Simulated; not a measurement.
Computed results, one entry a study.

### La2CoAs2F2: relaxing a made-up structure

Symmetry: I4/mmm, No. 139, tetragonal system. The conventional cell has a = 4.453 Å, b = 4.453 Å, c = 13.768 Å, α = 90.00°, β = 90.00°, γ = 90.00°. La has 4 F at 2.63 Å and 4 As at 3.01 Å nearest. As has 2 Co at 2.23 Å and 4 La at 3.01 Å nearest. Co has 4 As at 2.23 Å nearest. Nearest to F lie 4 La at 2.63 Å. Farther neighbours and most contacts between anions are not listed.

```xyz
7
Lattice="-2.2264 2.2264 6.8842 2.2264 -2.2264 6.8842 2.2264 2.2264 -6.8842" Properties=species:S:1:pos:R:3 pbc="T T T"
La    0.0000    0.0000    8.9170
La    0.0000    0.0000    4.8514
As    2.2264    0.0000    0.0000
As    0.0000    2.2264    0.0000
Co    0.0000    0.0000    0.0000
F     2.2264    0.0000    3.4421
F     0.0000    2.2264    3.4421
```

```yaml
method: DFT, PBEsol, plane-wave PAW, files of the set soft_1, scalar-relativistic, ferromagnetic start, cell and ions relaxed at zero pressure; PAW set soft_1
program: unnamed code
settings: cutoff 420 eV, 9×9×9 k-mesh, Fermi-Dirac occupations, smearing width 0.05 eV, collinear spin, PAW set soft 1, starting moments 0 0 0 0 2 0 0 μB
cost: 1 run, 4.3 min in all on 4 threads of Arm Neoverse V2, shared host (the runs of this entry)
notes: The run is spin-polarised, with a total moment of -0.74 μB a cell (absolute 0.99). The program’s warnings: seeded moment not kept. Spin-orbit coupling is left out, which can matter for elements this heavy.
space_group_relaxed: I4/mmm
conventional_cell: a = 4.453, b = 4.453, c = 13.768 Å; α = 90.0°, β = 90.0°, γ = 90.0°
volume_per_atom: 19.50 Å³ (guess 17.97)
total_moment: 0.74 μB in the cell of 7 atoms
```

La2CoAs2F2 relaxes to I4/mmm with a = 4.453, b = 4.453 and c = 13.768 Å. The guessed volume was 8 % too small.

[Logs are printed without paths, hosts, clocks, repeated set-up lines and the standing remarks that a program may print on its own settings, such as how far it seeks lower states.]

[Hosts, paths, dates, database ids (printed as entryN), source tags and the programs' standing remarks are cut or masked in the printed files.]
